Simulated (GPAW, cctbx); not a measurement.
## CsCdCl3: what bonding does to one electron reflection, worked out

CsCdCl3, Pm-3m (no. 221), a = 5.3143 Å, b = 5.3143 Å, c = 5.3143 Å, α = 90.00°, β = 90.00°, γ = 90.00°.

| atom | mult. | x | y | z |
| --- | --- | --- | --- | --- |
| Cs1 | 1 | 0 | 0 | 0 |
| Cd1 | 1 | 1/2 | 1/2 | 1/2 |
| Cl1 | 3 | 0 | 1/2 | 1/2 |

The structure was built from the perovskite structure type, with a starting volume within about 10 % of a database entry's, and then relaxed; it need not be the stable form.

A DFT run (GPAW, PBE, 450 eV, 4×4×4 k-points, Fermi–Dirac width 0.05 eV) gives the static X-ray structure factor of 011 as 76.847 e for the conventional cell; superposed free atoms give 77.241 e. **Problem.** Find the Fourier component V of the crystal potential and the two-beam extinction distance at 200 kV in both cases.

## Step 1: Geometry

The cell volume is Ω = 150.08 Å³ and d(011) = 3.7578 Å, so g = 1/d = 0.2661 Å⁻¹.

## Step 2: The nuclei

Electrons feel nuclei as well as electrons, so the nuclear charges are summed with the same phases.

Phase sums Σ exp(2πi h·x), turned so that the total is real and positive: Cs +1.000, Cd +1.000, Cl -1.000. Then F_Z = 55 × (+1.000) + 48 × (+1.000) + 17 × (-1.000) = 86.00 e. The electron term has the same sign for this reflection.

## Step 3: Mott–Bethe

Poisson's equation, term by term, gives V = (e/4πε₀)(F_Z − F)/(πΩg²), with e/4πε₀ = 14.3996 V Å.

The prefactor is 14.3996 × 3.7578²/(π × 150.08) = 0.43125 V per electron. Free atoms: (86.00 − 77.241) × 0.43125 = 3.777 V. Crystal: (86.00 − 76.847) × 0.43125 = 3.947 V. F changes by -0.51 % and V by +4.5 %: the same 0.39 e is measured against F_Z − F = 8.8 e in place of F = 77.2 e.

## Step 4: Extinction distance

In the two-beam case ξ = 1/(λU) with U = 2γm₀eV/h², that is ξ = 150.41 V Å²/(γλV).

At 200 kV, λ = 0.02508 Å and γ = 1.3914. Free atoms: ξ = 1141 Å. Crystal: ξ = 1092 Å. The thickness fringes go as sin²(πt/ξ), so the two patterns slip by a quarter of a period when t|1/ξ₁ − 1/ξ₀| = 1/4, at t ≈ 634 nm. Thermal motion, absorption and many-beam coupling, left out here, change a real pattern.

## Step 5: Answer

V(011) is 3.95 V against 3.78 V, and ξ is 1092 against 1141 Å. Limits: static atoms, two beams.

What the underlying runs cost (CsCdCl3), on shared hosts:

| program | run | level | atoms | k-mesh | cutoff | hardware | wall time |
| --- | --- | --- | --- | --- | --- | --- | --- |
| GPAW | relaxation | PBE | 5 | 3×3×3 | 570 eV | 4 MPI ranks of AMD EPYC 7B13 (Zen 3) | 14 s |
| GPAW | SCF and density | PBE | 5 | 4×4×4 | 450 eV | 4 MPI ranks of AMD EPYC 7B13 (Zen 3) | 9.5 s |
| cctbx | structure factors | – | – | – | – | 1 thread of AMD EPYC 7B13 (Zen 3) | 0.35 s |

Each time is that of one step. Some steps read the files of earlier runs, which need not all be listed here.
